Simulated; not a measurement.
# Current across vacuum gaps: Li(110) / 3.5 Å vacuum / Li(110) and others

The current across several gaps between the same faces, first Li(110) / 3.5 Å vacuum / Li(110).

Calculated with an electronic-structure code; plane-wave DFT, r2SCAN, PAW files; density and current solved under bias between two reservoirs (Landauer), atoms on ideal sites.

## 1. The structure

The cell holds 20 atoms: 20 Li. Cell: a = 3.040 Å, b = 3.040 Å, c = 62.175 Å, α = 90.0°, β = 90.0°, γ = 109.5°. It derives from Li. Regions: left lead, 10 atoms (10 Li); right lead, 10 atoms (10 Li). Vacuum lies along c.

## 2. Gap of 3.5 Å

The density is solved on a 7×7 mesh with one point along the slab's normal, since vacuum closes the cell; the transmission takes a finer 14×14 mesh, because tunnelling weighs small parts of the zone. The current is taken at 300 K, and the energy step of 0.036 eV resolves that Fermi function; the density is filled with the wider smearing of 0.1 eV, which the coarser mesh needs. The outer part of each lead acts as a reservoir.

input.yaml reads:

```yaml
crystal:
  lattice:
    - [1.755, -2.481944802, 0.0]
    - [1.755, 2.481944802, 0.0]
    - [0.0, 0.0, 62.1750064354]
  atoms:
    - { symbol: Li, position: [0.0, 0.0, 0.1125854327] }
    - { symbol: Li, position: [0.5, 0.5, 0.1525041226] }
    - { symbol: Li, position: [0.0, 0.0, 0.1924228125] }
    - { symbol: Li, position: [0.5, 0.5, 0.2323415024] }
    - { symbol: Li, position: [0.0, 0.0, 0.2722601923] }
    - { symbol: Li, position: [0.5, 0.5, 0.3121788822] }
    - { symbol: Li, position: [0.0, 0.0, 0.3520975721] }
    - { symbol: Li, position: [0.5, 0.5, 0.392016262] }
    - { symbol: Li, position: [0.0, 0.0, 0.4319349519] }
    - { symbol: Li, position: [0.5, 0.5, 0.4718536418] }
    - { symbol: Li, position: [0.5, 0.5, 0.5281463582] }
    - { symbol: Li, position: [0.0, 0.0, 0.5680650481] }
    - { symbol: Li, position: [0.5, 0.5, 0.607983738] }
    - { symbol: Li, position: [0.0, 0.0, 0.6479024279] }
    - { symbol: Li, position: [0.5, 0.5, 0.6878211178] }
    - { symbol: Li, position: [0.0, 0.0, 0.7277398077] }
    - { symbol: Li, position: [0.5, 0.5, 0.7676584976] }
    - { symbol: Li, position: [0.0, 0.0, 0.8075771875] }
    - { symbol: Li, position: [0.5, 0.5, 0.8474958774] }
    - { symbol: Li, position: [0.0, 0.0, 0.8874145673] }
kpoints:
  mp_grid: { grid: [7, 7, 1] }
hamiltonian:
  xc: r2scan
scf:
  occupations: { method: fermi_dirac, width: 0.1 }
  max_iter: 80
output:
  current_voltage:
    leads: [[4, 6], [14, 16]]
    bias: [0.25, 0.5, 1.0]
    kmesh: [14, 14]
    de: 0.036
    electrode_ends: [9, 10]
  write_potential: true
  write_density: true
  volumetric_format: npy
  elf: true
```

Started as:

```
$ dft run input.yaml --threads 8 --pin off --max-ram 14336MiB --backend cpu --events-out ev --progress --plain --runs-dir out
```

The program printed:

```text
Engine: dft, x86_64-unknown-linux-gnu
Pseudopotentials: kind: paw
Pseudopotential: Li, paw, valence charge 3, recommended cutoff 500 eV (meta_gga), Li.paw
Functional definition: r2SCAN
  parameter k0 = 0.174
  parameter k1 = 0.065
  parameter a1 = 4.9479
  exchange = r2scan_x(k0 = k0, k1 = k1, a1 = a1)
  correlation = r2scan_c
Crystal: 20 atoms, lattice volume = 541.645 Å³
Basis set: ecut = 500 eV, 13853 PW (Γ), exchange–correlation on 96×96×1920 points (64 copies of the dense FFT grid, shifted against one another)
Bands: 50, of which v1, the nominal top of the filled ones, is band 30 counted from 1 (29 counted from 0)
Symmetry: 8 space group operations
Space group: Cmmm (ITA 65), of the structure as read, at distance tolerance 8.2e-5 Å
k-points: 16 of 49
Non-local potential: Li, projectors of the file, l = 0: 3, l = 1: 2, l = 2: 1
PAW form: soft (Blöchl's): semilocal exchange-correlation on the pseudo side does not see the compensation charge
PAW one-centre angular grid: Li, 302 points (default); XC on 327 of its mesh's 2665 points in the sphere
Initial density: superposition of atomic densities (neutral atoms: chi_scale 0, normalization atom), corrected by the library's trained network
Initial wavefunctions: pseudopotential atomic-orbital guess
Functional: x = r2scan, c = r2scan; τ floored in thin density (d = 2e-4 eV/Å³)
SCF iter   1: F=—  HF=-4102.142410 eV  |F-HF|=—  |Δ(HF+E_count)|=         —  Δρ=2.23e-3  dr2=2.27e0  dr2_τ=5.38e-3  ethr=1.77e-3  ⟨swp⟩=12.5  Hψ=5254  notcnv=0  defer=20
preconditioner: auto → LDOS  [metal: Δε(μ)=0.021 eV  Ē_g=4.052 eV  σ=0.100 eV  W_gap=0.05  n_scr=36 (ndim 8)  ℏωp=7.1 eV  f_vac=0.157  D(μ)=8.91/eV (n_scr^D=34)  β→1.0]
SCF iter   2: F=—  HF=-4102.131069 eV  |F-HF|=—  |Δ(HF+E_count)|=   1.13e-2  Δρ=3.67e-4  dr2=2.82e-3  dr2_τ=6.43e-5  ethr=1.77e-3  ⟨swp⟩=2.3  Hψ=1127  notcnv=0  defer=40
SCF iter   3: F=—  HF=-4102.130023 eV  |F-HF|=—  |Δ(HF+E_count)|=   1.05e-3  Δρ=9.56e-5  dr2=1.68e-3  dr2_τ=6.43e-7  ethr=4.71e-6  ⟨swp⟩=2.1  Hψ=1127  notcnv=0  defer=40
SCF iter   4: F=—  HF=-4102.130050 eV  |F-HF|=—  |Δ(HF+E_count)|=   2.67e-5  Δρ=3.06e-5  dr2=2.04e-5  dr2_τ=4.99e-8  ethr=2.80e-6  ⟨swp⟩=1.0  Hψ=760  notcnv=0  defer=40
SCF iter   5: F=—  HF=-4102.130073 eV  |F-HF|=—  |Δ(HF+E_count)|=   2.29e-5  Δρ=7.60e-6  dr2=1.44e-5  dr2_τ=2.24e-9  ethr=3.40e-8  ⟨swp⟩=1.9  Hψ=941  notcnv=0  defer=40
SCF iter   6: F=—  HF=-4102.130074 eV  |F-HF|=—  |Δ(HF+E_count)|=   6.45e-7  Δρ=2.46e-6  dr2=3.12e-7  dr2_τ=4.57e-10  ethr=2.40e-8  ⟨swp⟩=1.2  Hψ=767  notcnv=0  defer=40
SCF iter   7: F=—  HF=-4102.130074 eV  |F-HF|=—  |Δ(HF+E_count)|=   1.00e-7  Δρ=6.58e-7  dr2=1.04e-7  dr2_τ=2.18e-11  ethr=1.67e-10  ⟨swp⟩=16.2  Hψ=2984  notcnv=0
SCF iter   8: F=-4102.130074 eV  HF=-4102.130074 eV  |F-HF|=5.46e-9  |Δ(HF+E_count)|=  6.18e-11  Δρ=1.52e-7  dr2=4.51e-9  dr2_τ=1.35e-12  ethr=1.67e-10  ⟨swp⟩=3.0  Hψ=1409  notcnv=0
SCF 1 converged in 8 iterations: F = -4102.130074 eV  dr2 = 4.51e-9
  greatest PAW one-centre occupation: 0.999 electrons in one spin orbital (limit 2), on the Li atom at site 18 (counted from 0), in its partial waves of l = 0
bias +0 V, iteration  1: dr2 3.74e-3 eV, mean Fermi level 0.1068 eV
bias +0 V, iteration  2: dr2 1.13e-5 eV, mean Fermi level 0.1092 eV
bias +0 V, iteration  3: dr2 4.75e-6 eV, mean Fermi level 0.1096 eV
bias +0 V, iteration  4: dr2 1.58e-7 eV, mean Fermi level 0.1099 eV
bias +0 V, iteration  5: dr2 2.39e-8 eV, mean Fermi level 0.1101 eV
bias +0.25 V, iteration  1: dr2 8.39e0 eV, mean Fermi level 0.1067 eV
bias +0.25 V, iteration  2: dr2 2.88e-2 eV, mean Fermi level 0.1083 eV
bias +0.25 V, iteration  3: dr2 3.43e-3 eV, mean Fermi level 0.1105 eV
bias +0.25 V, iteration  4: dr2 1.95e-4 eV, mean Fermi level 0.1101 eV
bias +0.25 V, iteration  5: dr2 1.30e-6 eV, mean Fermi level 0.1101 eV
bias +0.25 V, iteration  6: dr2 1.01e-7 eV, mean Fermi level 0.1101 eV
bias +0.25 V, iteration  7: dr2 4.92e-8 eV, mean Fermi level 0.1101 eV
bias +0.5 V, iteration  1: dr2 8.25e0 eV, mean Fermi level 0.1051 eV
bias +0.5 V, iteration  2: dr2 8.94e-2 eV, mean Fermi level 0.1041 eV
bias +0.5 V, iteration  3: dr2 5.93e-4 eV, mean Fermi level 0.1088 eV
bias +0.5 V, iteration  4: dr2 2.56e-5 eV, mean Fermi level 0.1083 eV
bias +0.5 V, iteration  5: dr2 1.53e-6 eV, mean Fermi level 0.1085 eV
bias +0.5 V, iteration  6: dr2 2.35e-7 eV, mean Fermi level 0.1085 eV
bias +0.5 V, iteration  7: dr2 6.04e-9 eV, mean Fermi level 0.1086 eV
bias +1 V, iteration  1: dr2 3.08e1 eV, mean Fermi level 0.0929 eV
bias +1 V, iteration  2: dr2 3.33e-1 eV, mean Fermi level 0.0844 eV
bias +1 V, iteration  3: dr2 2.67e-3 eV, mean Fermi level 0.1005 eV
bias +1 V, iteration  4: dr2 1.30e-4 eV, mean Fermi level 0.0987 eV
bias +1 V, iteration  5: dr2 2.23e-5 eV, mean Fermi level 0.0997 eV
bias +1 V, iteration  6: dr2 1.46e-6 eV, mean Fermi level 0.1000 eV
bias +1 V, iteration  7: dr2 2.57e-7 eV, mean Fermi level 0.1003 eV
bias +1 V, iteration  8: dr2 1.12e-7 eV, mean Fermi level 0.1004 eV
bias +1 V, iteration  9: dr2 8.71e-9 eV, mean Fermi level 0.1004 eV
transmission: 200 of 1938 steps passed
transmission: 388 of 1938 steps passed
[...]
transmission: 1938 of 1938 steps passed
WARN: The output density's exchange-correlation potential varies sharply where the density is thin. Do not read a vacuum level from v_tot or v_xc, or from such a field of the output density. On a cell that repeats whose density bears no net charge and no dipole along the vacuum's axis use v_es (v_loc + v_h of the components); under efield.dipole_correction with no amplitude use v_es + v_field, which holds any externa [...]
SCF converged after 8 iterations
Free energy (F): -4102.130074 eV
Harris-Foulkes:  -4102.130074 eV  (|F-HF|=5.46e-9)
Internal energy: -4101.840051 eV  (E = F + TS)
E sigma→0 (E₀):  -4101.985063 eV
Entropy (-TS):   -0.290022 eV (-14.501 meV/atom)
Fermi energy:    0.109306 eV
--- Per-component energies (eV) ---
  E_band       = -1953.959840
  E_kinetic    = 419.185555
  E_local      = -15016.450886  (includes V_loc(G=0)·N_el)
  E_nonlocal   = -666.909192
  E_hartree    = 6940.376981
  E_xc         = -189.728815
  E_vxc        = -270.514588  (∫ρ·V_xc dr)
  E_paw        = -436.259036  (= ΣΔE_a)
  E_vpaw       = -316.621712  (= ΣTr[D̂ρ^β])
  E_aug_tail   = -0.001942  (compensation charges beyond the density's cutoff)
  E_vtau       = 16.593582  (kinetic-family band-sum trace: ∫τ·v_τ [+ j·A + Jᵃ·Aᵃ] dr)
  E_ewald      = 4847.947284
  E_smearing   = -0.290022  (= −TS)
  E_closure    = 0.000000  (closes the sum)
  Σ components = -4102.130074   (vs F -4102.130074, Δ=0.00e0)
--- Band table (eV; the first three rows and the last of 16) ---
  k-point 0: bands = [... 26 lower, -3.1131, -3.0111, -2.7402, -2.5935, -2.2849, -2.0866, -1.7490, -1.4905, ... 16 higher]
  k-point 1: bands = [... 26 lower, -2.7976, -2.6977, -2.4231, -2.2793, -1.9652, -1.7702, -1.4246, -1.1695, ... 16 higher]
  k-point 2: bands = [... 26 lower, -1.8627, -1.7700, -1.4916, -1.3574, -1.0363, -0.8538, -0.4958, -0.2562, ... 16 higher]
  k-point 15: bands = [... 26 lower, 0.5470, 0.6351, 0.9739, 1.0998, 1.4959, 1.6642, 2.1120, 2.3280, ... 16 higher]
--- Current–voltage curve ---
  leads      : [4, 6] from 7.00 to 29.34 and [14, 16] from 32.84 to 55.18 Å, reservoirs outside 21.21 and 40.96
  electrodes : end at 29.34 and 32.84 Å
  density    : 88 bands, filled at a thermal energy of 1.000e-1 eV; current at 300 K
  bias (V)   current (A)   every other point   every other energy   edges, levels   drop (V)   electrons moved   misfit (meV)   iterations
        +0      0.0000e0            0.0000e0             0.0000e0        0.0000e0     +0.000            0.00e0            8.7   5
     +0.25     1.2369e-5           1.2184e-5            1.2372e-5       5.2950e-9     +0.098           1.94e-3           39.5   7
      +0.5     2.4408e-5           2.4240e-5            2.4409e-5       1.5002e-9     +0.200           3.88e-3           72.9   7
        +1     4.6523e-5           4.7447e-5            4.6530e-5       9.8125e-9     +0.405           6.82e-3          152.2   9
  At 0 V the conductance is 4.9954e-5 S, 5.7342e14 S/m².
```

Elapsed: 2.2 min, on 8 threads of AMD EPYC 9R45, shared host; peak memory 3.8 GiB.

Reading the cycles: dr2 is the Hartree energy of the density residual (eV), the measure of convergence; HF is the Harris–Foulkes estimate of the energy, which meets the free energy F at convergence.

This step gave:

```
free energy                               : -4102.1301 eV
energy at zero smearing                   : -4101.9851 eV
Fermi energy                              : 0.1093 eV
conductance at 0 V                        : 5.73e14 S/m²
conductance at 0 V per cell               : 0.6447 G₀
current at 0.25 V                         : 1.24e-5 A
voltage drop at 0.25 V                    : 0.09849 V
current at 0.5 V                          : 2.44e-5 A
voltage drop at 0.5 V                     : 0.1996 V
current at 1 V                            : 4.65e-5 A
voltage drop at 1 V                       : 0.4048 V
cell area                                 : 8.712 Å²
I/V at the lowest positive bias, per cell : 0.6386 G₀
```

Cell area 8.712 Å². Table of current through one cell, I by bias:

```
bias (V)  current through one cell, I (μA)
   0.000                                 0
   0.250                              12.4
   0.500                              24.4
   1.000                              46.5
```

Curves for up to five of the biases; the window between the two Fermi levels is ±V/2. The transmission per spin, zone mean by energy, zero at the mean Fermi level; read off at these points:

```
energy (eV)    0 V  0.25 V  0.5 V    1 V
     -0.792      -       -      -  0.465
     -0.720      -       -      -  0.484
     -0.648      -       -      -  0.497
     -0.612      -       -      -  0.494
     -0.540      -       -  0.520  0.510
     -0.468      -       -  0.535  0.529
     -0.396      -   0.542  0.545  0.546
     -0.360      -   0.554  0.551  0.535
     -0.288  0.574   0.571  0.564  0.559
     -0.216  0.595   0.596  0.582  0.563
     -0.180  0.606   0.600  0.595  0.570
     -0.144  0.596   0.611  0.611  0.572
     -0.108  0.619   0.605  0.616  0.586
     -0.036  0.644   0.629  0.633  0.618
      0.000  0.636   0.639  0.630  0.627
      0.036  0.658   0.654  0.640  0.628
      0.108  0.667   0.669  0.666  0.640
      0.144  0.674   0.673  0.669  0.628
      0.216  0.682   0.679  0.670  0.653
      0.288  0.678   0.679  0.671  0.622
      0.360      -   0.677  0.671  0.646
      0.396      -   0.673  0.657  0.647
      0.468      -       -  0.658  0.633
      0.540      -       -  0.659  0.619
      0.612      -       -      -  0.602
      0.648      -       -      -  0.600
      0.720      -       -      -  0.600
      0.792      -       -      -  0.592
```

Table of open channels of the leads at 0 V, zone mean by energy, zero at the Fermi level:

```
energy (eV)  channels left  channels right
     -0.288          0.791           0.791
     -0.252          0.821           0.821
     -0.216          0.821           0.821
     -0.180          0.821           0.821
     -0.144          0.801           0.801
     -0.108          0.821           0.821
     -0.072          0.821           0.821
     -0.036          0.883           0.883
      0.000          0.862           0.862
      0.036          0.883           0.883
      0.072          0.883           0.883
      0.108          0.883           0.883
      0.144          0.883           0.883
      0.180          0.883           0.883
      0.216          0.903           0.903
      0.252          0.903           0.903
      0.288          0.903           0.903
```

The Hartree potential energy less that at 0 V, planar mean by z:

```
z (Å)  0.25 V (eV)  0.5 V (eV)  1 V (eV)
    0      0.00142     0.00474    0.0101
    2       0.0510       0.104     0.213
    4       0.0988       0.200     0.408
    6        0.126       0.253     0.508
    8        0.123       0.246     0.490
   10        0.119       0.237     0.475
   12        0.109       0.220     0.441
   14       0.0932       0.186     0.373
   16       0.0689       0.140     0.283
   18       0.0580       0.115     0.231
   20       0.0516       0.104     0.212
   22       0.0494      0.0964     0.189
   24       0.0565       0.108     0.205
   26       0.0535       0.107     0.214
   28       0.0514       0.104     0.206
   30       0.0407      0.0833     0.161
   32      -0.0362     -0.0694    -0.112
   34      -0.0524     -0.0993    -0.169
   36      -0.0532      -0.103    -0.174
   38      -0.0637      -0.133    -0.272
   40      -0.0530      -0.112    -0.229
   42      -0.0469     -0.0933    -0.180
   44      -0.0520      -0.107    -0.220
   46      -0.0726      -0.148    -0.316
   48      -0.0920      -0.186    -0.387
   50       -0.107      -0.217    -0.445
   52       -0.118      -0.236    -0.478
   54       -0.121      -0.244    -0.498
   56       -0.127      -0.253    -0.511
   58       -0.101      -0.200    -0.407
   60      -0.0526      -0.104    -0.211
   62     -0.00292    -0.00397  -0.00763
```

ELF in the ca plane at fractional y = 0.000, with atoms of Li within 0.2 Å of it. It is the smooth field of the valence electrons, not physical close to the nuclei.

Ten even steps from '0' (0.02 × 1e-1) to '9' (9.88 × 1e-1), each cell a mean:
```
30498115666665207950266665540289400111000000
51010035665666300101466655552001002221000000
64211356655566541124666555565421244431000000
66555566655566665456666555666776666432100000
65433566655566654345666555566654565432100000
53000146655566520002566555554100023321000000
40164025666665203620366655541045101211000000
30699215666665119970256666540399600111000000
```
Columns run along c (16.0 Å, from fractional 0.71 to 0.97 of the cell), rows up along a (3.0 Å). Atoms in or near the plane, at fractional coordinates: Li at (0.73, 0.00), Li at (0.81, 0.00), Li at (0.89, 0.00).

Electrostatic potential energy in the ca plane at fractional y = 0.000, with atoms of Li within 0.2 Å of it. With pseudopotentials it is smooth inside the atoms' cores, unlike the true potential.

Ten even steps from '0' (-27 eV) to '9' (3 eV), each cell a mean:
```
97200589999999861027899999998400378999999999
98755899999999986568999999998755789999999999
99888999999999998889999999999988899999999999
99999999999999999999999999999999999999999999
99999999999999999999999999999998999999999999
99877899999999988788999999999877889999999999
98412789999999873147999999998622589999999999
97100489999999850016899999998300278999999999
```
Columns run along c (16.0 Å, from fractional 0.71 to 0.97 of the cell; values clipped at the 3rd and 97th percentile), rows up along a (3.0 Å). Atoms in or near the plane, at fractional coordinates: Li at (0.73, 0.00), Li at (0.81, 0.00), Li at (0.89, 0.00).

Valence density in the ca plane at fractional y = 0.000, with atoms of Li within 0.2 Å of it. It is the smooth field of the valence electrons, not physical close to the nuclei.

Values in e/Å³, 5 rows by 16 columns, each cell a mean:
```
0.1 1.8 0.1 0.1 0.1 0.2 1.8 0.1 0.1 0.0 0.2 1.7 0.0 0.0 0.0 0.0
0.1 0.1 0.1 0.1 0.1 0.1 0.1 0.1 0.1 0.1 0.1 0.0 0.0 0.0 0.0 0.0
0.1 0.0 0.1 0.1 0.1 0.1 0.0 0.1 0.1 0.1 0.1 0.0 0.0 0.0 0.0 0.0
0.1 0.1 0.0 0.1 0.1 0.1 0.1 0.1 0.1 0.1 0.1 0.1 0.0 0.0 0.0 0.0
0.2 3.5 0.1 0.1 0.1 0.3 3.4 0.1 0.1 0.0 0.4 3.3 0.0 0.0 0.0 0.0
```
Columns run along c (16.0 Å, from fractional 0.71 to 0.97 of the cell), rows up along a (3.0 Å). Atoms in or near the plane, at fractional coordinates: Li at (0.73, 0.00), Li at (0.81, 0.00), Li at (0.89, 0.00).

I/V at 0.25 V is 0.6386 G0 per cell.

By hand: at 1 V the transmission averages 0.602 per spin between −V/2 and V/2, so I ≈ G0 T V = 7.748×10⁻⁵ S × 0.602 × 1 V = 4.7e-5 A, against 4.7e-5 A from the program's sum.

[end of part 1 of 2]

[Logs are printed without paths, hosts, clocks, repeated set-up lines and the standing remarks that a program may print on its own settings, such as how far it seeks lower states.]

[Hosts, paths, dates, database ids (printed as entryN), source tags and the programs' standing remarks are cut or masked in the printed files.]
